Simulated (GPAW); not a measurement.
# Work function of MoSi2N4 monolayer at several levels

Aim: the work function of both faces of MoSi2N4 monolayer, and its spread over functionals and bases. Where a layer proves gapped, the work function hangs on where the smearing puts the Fermi level, and the band edges take its place.

Calculated with GPAW 26.7.0; GPAW, PAW setups; layer in a repeated cell with vacuum, relaxation of atoms and in-plane cell, in the first sound run; inputs show where later runs differ.

### Step 1. Set-up

The cell holds 7 atoms: 4 N, 2 Si and 1 Mo. Its edges and angles: a = 2.920 Å, b = 2.920 Å, c = 20.862 Å, α = 90.0°, β = 90.0°, γ = 120.0°. Vacuum lies along c.

Structure file:

```cif
data_structure
_symmetry_space_group_name_H-M 'P 1'
_symmetry_Int_Tables_number 1
_cell_length_a 2.9200
_cell_length_b 2.9200
_cell_length_c 20.8618
_cell_angle_alpha 90.000
_cell_angle_beta 90.000
_cell_angle_gamma 120.000
_cell_volume 154.05
loop_
_atom_site_label
_atom_site_type_symbol
_atom_site_fract_x
_atom_site_fract_y
_atom_site_fract_z
_atom_site_occupancy
N1 N 0.00000 0.00000 0.33554 1
Si2 Si 0.33333 0.66667 0.35804 1
N3 N 0.33333 0.66667 0.44193 1
Mo4 Mo 0.00000 0.00000 0.50000 1
N5 N 0.33333 0.66667 0.55807 1
Si6 Si 0.33333 0.66667 0.64196 1
N7 N 0.00000 0.00000 0.66446 1
```

### Step 2. Relaxation

Forces are removed first; all later runs use this geometry.

Contents of run.py:

```python
import json
import numpy as np
from ase import Atoms
from ase.filters import FrechetCellFilter
from ase.optimize import BFGS
from gpaw import GPAW, PW

slab = Atoms(
    ['N', 'Si', 'N', 'Mo', 'N', 'Si', 'N'],
    positions=[
        [0.00000, 0.00000, 7.00000],
        [-0.00000, 1.68586, 7.46943],
        [-0.00000, 1.68586, 9.21943],
        [0.00000, 0.00000, 10.43090],
        [-0.00000, 1.68586, 11.64236],
        [-0.00000, 1.68586, 13.39236],
        [0.00000, 0.00000, 13.86179]],
    cell=[[2.92, 0.0, 0.0], [-1.46, 2.52879, 0.0], [0.0, 0.0, 20.8618]],
    pbc=[True, True, True])

slab.calc = GPAW(mode=PW(600), xc='PBE', kpts={'size': (12, 12, 1), 'gamma': True},
                 occupations={'name': 'fermi-dirac', 'width': 0.05}, nbands='200%',
                 convergence={'density': 1e-05}, maxiter=200,
                 symmetry={'tolerance': 1e-3}, txt='slab.txt')
result = {}
# The in-plane cell is free; stress needs a cell that repeats along all three vectors
path = []
opt = BFGS(FrechetCellFilter(slab, mask=[1, 1, 0, 0, 0, 1]), maxstep=0.2)
opt.attach(lambda: path.append((slab.get_potential_energy(), slab.positions.tolist(), slab.get_forces().tolist())))
result['relaxed'] = bool(opt.run(fmax=0.02, steps=45))
result['path'] = path
result['cell'] = slab.cell.tolist()
print('in-plane lattice', slab.cell.cellpar().round(4)[[0, 1, 5]])
energy = slab.get_potential_energy()
fermi = slab.calc.get_fermi_level()
v = slab.calc.get_electrostatic_potential().mean((0, 1)) - fermi
n = slab.calc.get_pseudo_density().mean((0, 1))
L = slab.cell[2, 2]
z = np.arange(len(v)) * L / len(v)
low, high = slab.positions[:, 2].min(), slab.positions[:, 2].max()
below, above = np.interp([low - 4.8, high + 4.8], z, v)
slopes = [np.interp(x, z, np.gradient(v, z)) for x in (low - 4.8, high + 4.8)]
eps = np.array([[slab.calc.get_eigenvalues(k, s) for k in range(len(slab.calc.get_ibz_k_points()))]
                for s in range(slab.calc.get_number_of_spins())]) - fermi
top, bottom = eps[eps < 0].max(), eps[eps > 0].min()
dipole = slab.get_dipole_moment()[2]
print(f'energy {energy:.4f} eV, Fermi level {fermi:.4f} eV, dipole {dipole:.5f} e A')
print(f'potential 4.8 A off the faces, from the Fermi level: lower {below:.4f} eV, upper {above:.4f} eV')
print(f'slope of the potential there: lower {slopes[0]:.5f}, upper {slopes[1]:.5f} eV/A')
print(f'nearest levels on the mesh: {top:.4f} and {bottom:.4f} eV')
print('magnetic moment', round(slab.get_magnetic_moment(), 3))
result.update(energy=energy, fermi=fermi, dipole=dipole, below=below, above=above, slopes=slopes, edges=[top, bottom],
              z=z.tolist(), v=v.tolist(), n=n.tolist(), positions=slab.positions.tolist(),
              forces=slab.get_forces(apply_constraint=False).tolist(), moments=slab.get_magnetic_moments().tolist())
json.dump(result, open('result.json', 'w'))
```

The run is started by

```console
> OMP_NUM_THREADS=1 OPENBLAS_NUM_THREADS=1 python run.py
```

The program printed:

```text
Step          Energy          fmax
BFGS:    0      -61.056318        0.919512
BFGS:    1      -61.082539        0.665716
BFGS:    2      -61.112458        0.802002
BFGS:    3      -61.126555        0.943552
BFGS:    4      -61.127682        0.597016
BFGS:    5      -61.121383        0.177576
BFGS:    6      -61.120398        0.090257
BFGS:    7      -61.122711        0.034598
BFGS:    8      -61.123548        0.013083
in-plane lattice [  2.874   2.874 120.   ]
energy -61.1235 eV, Fermi level 2.5534 eV, dipole -0.00015 e A
potential 4.8 A off the faces, from the Fermi level: lower 4.6018 eV, upper 4.6025 eV
slope of the potential there: lower -0.00064, upper 0.00030 eV/A
nearest levels on the mesh: -1.0548 and 1.1094 eV
magnetic moment 0.0
```

It took 12 min on 1 thread of Arm Neoverse V2, shared host; peak memory 0.41 GiB.

This step gave:

```yaml
dipole_along_the_normal: -1.48e-4 e·Å
levels_nearest_the_fermi_level_on_the_mesh: -1.055, 1.109 eV from the Fermi level
```

The electrostatic potential energy of an electron (without an applied field's), less the Fermi level, planar mean oscillates, so the rows of the table below give means over windows of 1.04 Å about each position, cut where the curve ends. Its maxima inside the range that stand out by 2 % of the span (Å: eV): 8.5: -0.827, 9.6: -8.58, 11.3: -8.58, 12.3: -0.827. Its minima: 7.0: -24.0, 9.2: -13.8, 10.4: -29.3, 11.6: -13.8, 13.9: -24.0.

Electrostatic potential energy of an electron (without an applied field's), less the Fermi level, planar mean against z; means over each step:

```
z (Å)  electrostatic potential energy of an electron (without an applied field's), less the Fermi level, planar mean (eV)
 0.52                                                                                                                4.60
 1.56                                                                                                                4.60
 2.60                                                                                                                4.60
 3.64                                                                                                                4.60
 4.68                                                                                                                4.56
 5.72                                                                                                                3.23
 6.76                                                                                                               -15.5
 7.80                                                                                                               -12.8
 8.84                                                                                                               -6.37
 9.88                                                                                                               -16.3
10.92                                                                                                               -17.3
11.96                                                                                                               -6.91
13.00                                                                                                               -11.6
14.04                                                                                                               -16.8
15.08                                                                                                                2.91
16.12                                                                                                                4.55
17.16                                                                                                                4.60
18.20                                                                                                                4.60
19.24                                                                                                                4.60
20.28                                                                                                                4.60
```

Table of pseudo valence density, planar mean by z:

z (Å), pseudo valence density, planar mean (e/Å³) and a bar:
```
      4.0       0.00 
      4.5       0.00 
      5.0       0.00 
      5.5       0.03 
      6.0       0.14 ##
      6.5       0.60 ##########
      7.0       0.89 ##############
      7.5       0.44 #######
      8.0       0.25 ####
      8.5       0.33 #####
      9.0       0.70 ###########
      9.5       0.75 ############
     10.0       1.00 ################
     10.5       1.85 ##############################
     11.0       0.78 #############
     11.5       0.79 #############
     12.0       0.61 ##########
     12.5       0.28 #####
     13.0       0.28 ####
     13.5       0.58 #########
     14.0       0.88 ##############
     14.5       0.44 #######
     15.0       0.09 #
     15.5       0.02 
     16.0       0.00 
     16.5       0.00 
     17.0       0.00
```

The relaxation lowered the energy of the cell by 0.0672 eV (energies extrapolated to zero smearing; the optimiser's log prints free energies). The largest force left on a free atom is 0.011 eV/Å.

### Step 3. The slab's potential

The work function is the vacuum plateau of the electrostatic potential less the Fermi level; a dipole layer lets the two faces have plateaus of their own.

This step: GPAW, PAW setups; slab in vacuum (GPAW 26.7.0).

The cell differs from the one that the last finished run ended in (c 20.862 → 21.133 Å).

Changes to run.py since step 2:

```diff
@@ -3,4 +3,2 @@
 from ase import Atoms
-from ase.filters import FrechetCellFilter
-from ase.optimize import BFGS
 from gpaw import GPAW, PW
@@ -11,24 +9,17 @@
         [0.00000, 0.00000, 7.00000],
-        [-0.00000, 1.68586, 7.46943],
-        [-0.00000, 1.68586, 9.21943],
-        [0.00000, 0.00000, 10.43090],
-        [-0.00000, 1.68586, 11.64236],
-        [-0.00000, 1.68586, 13.39236],
-        [0.00000, 0.00000, 13.86179]],
-    cell=[[2.92, 0.0, 0.0], [-1.46, 2.52879, 0.0], [0.0, 0.0, 20.8618]],
-    pbc=[True, True, True])
+        [-0.00000, 1.65931, 7.54247],
+        [-0.00000, 1.65931, 9.30486],
+        [0.00000, -0.00000, 10.56666],
+        [-0.00000, 1.65931, 11.82846],
+        [-0.00000, 1.65931, 13.59085],
+        [-0.00000, -0.00000, 14.13332]],
+    cell=[[2.87402, -0.0, 0.0], [-1.43701, 2.48897, 0.0], [0.0, 0.0, 21.1333]],
+    pbc=[True, True, False])
 
-slab.calc = GPAW(mode=PW(600), xc='PBE', kpts={'size': (12, 12, 1), 'gamma': True},
+slab.calc = GPAW(mode=PW(500), xc='PBE', kpts={'size': (12, 12, 1), 'gamma': True},
                  occupations={'name': 'fermi-dirac', 'width': 0.05}, nbands='200%',
                  convergence={'density': 1e-05}, maxiter=200,
+                 poissonsolver={'dipolelayer': 'xy'},
                  symmetry={'tolerance': 1e-3}, txt='slab.txt')
 result = {}
-# The in-plane cell is free; stress needs a cell that repeats along all three vectors
-path = []
-opt = BFGS(FrechetCellFilter(slab, mask=[1, 1, 0, 0, 0, 1]), maxstep=0.2)
-opt.attach(lambda: path.append((slab.get_potential_energy(), slab.positions.tolist(), slab.get_forces().tolist())))
-result['relaxed'] = bool(opt.run(fmax=0.02, steps=45))
-result['path'] = path
-result['cell'] = slab.cell.tolist()
-print('in-plane lattice', slab.cell.cellpar().round(4)[[0, 1, 5]])
 energy = slab.get_potential_energy()
```

The program printed:

```text
energy -59.3837 eV, Fermi level 2.6102 eV, dipole 0.00035 e A
potential 4.8 A off the faces, from the Fermi level: lower 4.4636 eV, upper 4.4545 eV
slope of the potential there: lower -0.00101, upper 0.00101 eV/A
nearest levels on the mesh: -1.1783 and 0.9900 eV
magnetic moment 0.0
```

Run time: 50 s. Hardware: 1 thread; peak memory 0.24 GiB.

Numbers from this step:

* dipole along the normal: 3.54e-4 e·Å
* levels nearest the Fermi level on the mesh: -1.178, 0.9900 eV from the Fermi level
* upper work function: 4.455 eV
* lower work function: 4.464 eV
* upper ionisation energy: 5.633 eV

The electrostatic potential energy of an electron (without an applied field's), less the Fermi level, planar mean oscillates, so the rows of the table below give means over windows of 1.04 Å about each position, cut where the curve ends. Its maxima inside the range that stand out by 2 % of the span (Å: eV): 8.7: -1.01, 9.7: -8.70, 11.4: -8.70, 12.5: -1.01. Its minima: 7.2: -24.2, 9.3: -14.0, 10.6: -29.4, 11.8: -14.0, 14.0: -24.2.

The electrostatic potential energy of an electron (without an applied field's), less the Fermi level, planar mean by z; means over each step:

z (Å), electrostatic potential energy of an electron (without an applied field's), less the Fermi level, planar mean (eV) and a bar from the least value:
```
     0.52        4.5 ##############################
     1.56        4.5 ##############################
     2.60        4.5 ##############################
     3.64        4.5 ##############################
     4.68        4.4 ##############################
     5.72        3.6 #############################
     6.76      -12.5 #########
     7.80      -15.7 #####
     8.84       -5.2 ##################
     9.88      -14.4 #######
    10.92      -19.9 
    11.96       -8.2 ##############
    13.00       -9.0 #############
    14.04      -19.4 #
    15.08        1.8 ###########################
    16.12        4.4 ##############################
    17.16        4.4 ##############################
    18.20        4.5 ##############################
    19.24        4.5 ##############################
    20.28        4.5 ##############################
```

Table of pseudo valence density, planar mean by z:

```
z (Å)  pseudo valence density, planar mean (e/Å³)
  4.0                                      1.2e-4
  4.5                                      6.0e-4
  5.0                                     0.00314
  5.5                                      0.0163
  6.0                                      0.0894
  6.5                                       0.440
  7.0                                       0.886
  7.5                                       0.575
  8.0                                       0.279
  8.5                                       0.281
  9.0                                       0.609
  9.5                                       0.783
 10.0                                       0.756
 10.5                                        1.85
 11.0                                       0.998
 11.5                                       0.756
 12.0                                       0.696
 12.5                                       0.334
 13.0                                       0.254
 13.5                                       0.452
 14.0                                       0.889
 14.5                                       0.601
 15.0                                       0.143
 15.5                                      0.0255
 16.0                                     0.00482
 16.5                                      9.3e-4
 17.0                                      1.8e-4
```

Force by atom:

```
atom  x (eV/Å)  y (eV/Å)  z (eV/Å)   size
  N1     0.000     0.000    -0.169  0.169
 Si2     0.000     0.000     0.032  0.032
  N3     0.000     0.000     0.032  0.032
 Mo4     0.000     0.000     0.000  0.000
  N5     0.000     0.000    -0.032  0.032
 Si6     0.000     0.000    -0.032  0.032
  N7     0.000     0.000     0.169  0.169
```

The layer is gapped, so the Fermi level lies somewhere inside the gap, set by smearing and numerics, and these work functions are no property of the material; the band edges below the vacuum level are. The potential is flat to 0.001 eV/Å where it is read, so the vacuum is wide enough.

### Step 4. Self-consistent run: xc = "LDA"

The same geometry under LDA, to see how far the functional moves the levels against the vacuum.

Changes to run.py since step 3:

```diff
@@ -18,3 +18,3 @@
 
-slab.calc = GPAW(mode=PW(500), xc='PBE', kpts={'size': (12, 12, 1), 'gamma': True},
+slab.calc = GPAW(mode=PW(500), xc='LDA', kpts={'size': (12, 12, 1), 'gamma': True},
                  occupations={'name': 'fermi-dirac', 'width': 0.05}, nbands='200%',
```

The program printed:

```text
energy -66.0567 eV, Fermi level 2.3006 eV, dipole 0.00035 e A
potential 4.8 A off the faces, from the Fermi level: lower 4.8013 eV, upper 4.7922 eV
slope of the potential there: lower -0.00105, upper 0.00105 eV/A
nearest levels on the mesh: -1.1878 and 0.9873 eV
magnetic moment 0.0
```

Run time: 48 s. Hardware: 1 thread; peak memory 0.24 GiB.

This step gave:

```yaml
levels_nearest_the_fermi_level_on_the_mesh: -1.188, 0.9873 eV from the Fermi level
upper_work_function: 4.792 eV
lower_work_function: 4.801 eV
upper_ionisation_energy: 5.980 eV
```

The electrostatic potential energy of an electron (without an applied field's), less the Fermi level, planar mean oscillates, so the rows of the table below give means over windows of 1.04 Å about each position, cut where the curve ends. Its maxima inside the range that stand out by 2 % of the span (Å: eV): 8.7: -0.737, 9.7: -8.45, 11.4: -8.45, 12.5: -0.741. Its minima: 7.2: -23.9, 9.3: -13.8, 10.6: -29.2, 11.8: -13.8, 14.0: -23.9.

The electrostatic potential energy of an electron (without an applied field's), less the Fermi level, planar mean by z; means over each step:

z (Å), electrostatic potential energy of an electron (without an applied field's), less the Fermi level, planar mean (eV) and a bar from the least value:
```
     0.52        4.8 ##############################
     1.56        4.8 ##############################
     2.60        4.8 ##############################
     3.64        4.8 ##############################
     4.68        4.8 ##############################
     5.72        3.9 #############################
     6.76      -12.3 #########
     7.80      -15.4 #####
     8.84       -5.0 ##################
     9.88      -14.1 #######
    10.92      -19.7 
    11.96       -7.9 ##############
    13.00       -8.7 #############
    14.04      -19.1 #
    15.08        2.1 ###########################
    16.12        4.7 ##############################
    17.16        4.8 ##############################
    18.20        4.8 ##############################
    19.24        4.8 ##############################
    20.28        4.8 ##############################
```

The pseudo valence density, planar mean by z:

```
z (Å)  pseudo valence density, planar mean (e/Å³)
 0.00                                           0
 0.57                                           0
 1.13                                           0
 1.70                                      2.3e-6
 2.26                                      2.0e-6
 2.83                                      5.5e-6
 3.40                                      1.8e-5
 3.96                                      1.0e-4
 4.53                                      6.3e-4
 5.09                                     0.00417
 5.66                                      0.0280
 6.23                                       0.186
 6.79                                       0.783
 7.36                                       0.739
 7.92                                       0.298
 8.49                                       0.277
 9.06                                       0.656
 9.62                                       0.759
10.19                                        1.10
10.76                                        1.66
11.32                                       0.690
11.89                                       0.752
12.45                                       0.353
13.02                                       0.256
13.59                                       0.518
14.15                                       0.886
14.72                                       0.335
15.28                                      0.0525
15.85                                     0.00771
16.42                                     0.00114
16.98                                      1.7e-4
17.55                                      2.9e-5
18.11                                      5.9e-6
18.68                                      3.2e-6
19.25                                           0
19.81                                      2.1e-6
20.38                                           0
20.94                                           0
```

Force by atom:

```
atom  x (eV/Å)  y (eV/Å)  z (eV/Å)   size
  N1     0.000     0.000     0.324  0.324
 Si2     0.000     0.000     0.021  0.021
  N3     0.000     0.000     0.449  0.449
 Mo4     0.000     0.000     0.000  0.000
  N5     0.000     0.000    -0.449  0.449
 Si6     0.000     0.000    -0.021  0.021
  N7     0.000     0.000    -0.324  0.324
```

The highest filled level lies 1.19 eV under the Fermi level, so the ionisation energy from the upper face is 4.792 + 1.19 = 5.980 eV, against 5.633 eV in the base run.

[end of part 1 of 2]

[Logs are printed without paths, hosts, clocks, repeated set-up lines and the standing remarks that a program may print on its own settings, such as how far it seeks lower states.]

[Hosts, paths, dates, database ids (printed as entryN), source tags and the programs' standing remarks are cut or masked in the printed files.]
